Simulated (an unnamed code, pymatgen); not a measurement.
# An unknown phase: cell and symmetry from its lines

Radiation: Cu Kα1 X-rays, λ = 1.54056 Å. One phase. Its formula is Cd3Mo.

Calculated pattern (pymatgen): kinematic powder X-ray diffraction, neutral independent atoms without anomalous dispersion, Lorentz-polarisation factor of an unpolarised beam without monochromator, isotropic B of 0.47 Å² (Cd) and 0.51 Å² (Mo). Listed are lines of intensity 0.5 or more between 0° and 85°.

| 2θ (°) | I |
| --- | --- |
| 36.401 | 100.0 |
| 40.255 | 18.6 |
| 43.266 | 29.9 |
| 60.570 | 20.1 |
| 62.847 | 8.9 |
| 70.656 | 12.1 |
| 74.856 | 20.3 |
| 77.318 | 9.2 |

Q: What are the crystal system, the lattice parameters and the possible space groups?

A cell with tetragonal axes accounts for every line: 1/d² = (h² + k²)/a² + l²/c². Least squares over the listed lines gives 1/a² = 0.057265 and 1/c² = 0.012473 Å⁻².

| 2θ (°) | 1/d² obs | hkl | 1/d² calc |
| --- | --- | --- | --- |
| 36.401 | 0.16442 | 112 | 0.16442 |
| 40.255 | 0.19957 | 004 | 0.19957 |
| 43.266 | 0.22906 | 200 | 0.22906 |
| 60.570 | 0.42863 | 204 | 0.42863 |
| 62.847 | 0.45812 | 220 | 0.45812 |
| 70.656 | 0.56356 | 116 | 0.56357 |
| 74.856 | 0.62255 | 312 | 0.62255 |
| 77.318 | 0.65769 | 224 | 0.65769 |

Cell: a = 4.1788 Å, c = 8.9539 Å; volume 156.4 Å³.

A caution: the listed lines alone also index on a primitive cell 4 times smaller. The lines that need the cell above are too weak to be listed or lie outside the range, so it follows only from the chemistry or from better data.

In the true cell: All indices obey h+k+l=2n, so the lattice is body-centred (I). The space group sets no further condition on zones or rows. Absences alone leave I4, I-4, I4/m, I422, I4mm, I-4m2, I-42m and I4/mmm; intensities must choose among them. The listed lines don't settle it: they also obey conditions that the true group lacks (for one, 0kl: l=2n; hk0: k=2n; hhl: 2h+l=4n), since the lines that break them are weak, overlapped or out of range. Groups such as I4_1/acd, I4_1cd, I4_1/amd, I4_1md, I-42d, I4cm, I-4c2 and I4/mcm, each with conditions of its own, can't be excluded from this list.

In the model, 2 formula units of Cd3Mo fill the cell, 19.5 Å³ a site, density 9.20 g/cm³.

The structure behind the pattern is Cd3Mo in I4/mmm (no. 139):

```csv
site,atom,x,y,z
2b,Cd,1/2,1/2,0
4d,Cd,1/2,0,1/4
2a,Mo,0,0,0
```

The structure is made up (other elements in a known structure type) and was relaxed with DFT (PBE) in that symmetry; it need not be stable.

Wall times of the underlying runs (Cd3Mo), all on 4 threads of Arm Neoverse V1, shared host:

| program | run | level | atoms | k-mesh | cutoff | wall time |
| --- | --- | --- | --- | --- | --- | --- |
| pymatgen | X-ray powder pattern | – | – | – | – | 1.9 s |
| unnamed code | cell relaxation | PBE | 4 | 9×9×9 | 420 eV | 21 s |

[Logs are printed without paths, hosts, clocks, repeated set-up lines and the standing remarks that a program may print on its own settings, such as how far it seeks lower states.]

[A formula made up here can match a known compound.]
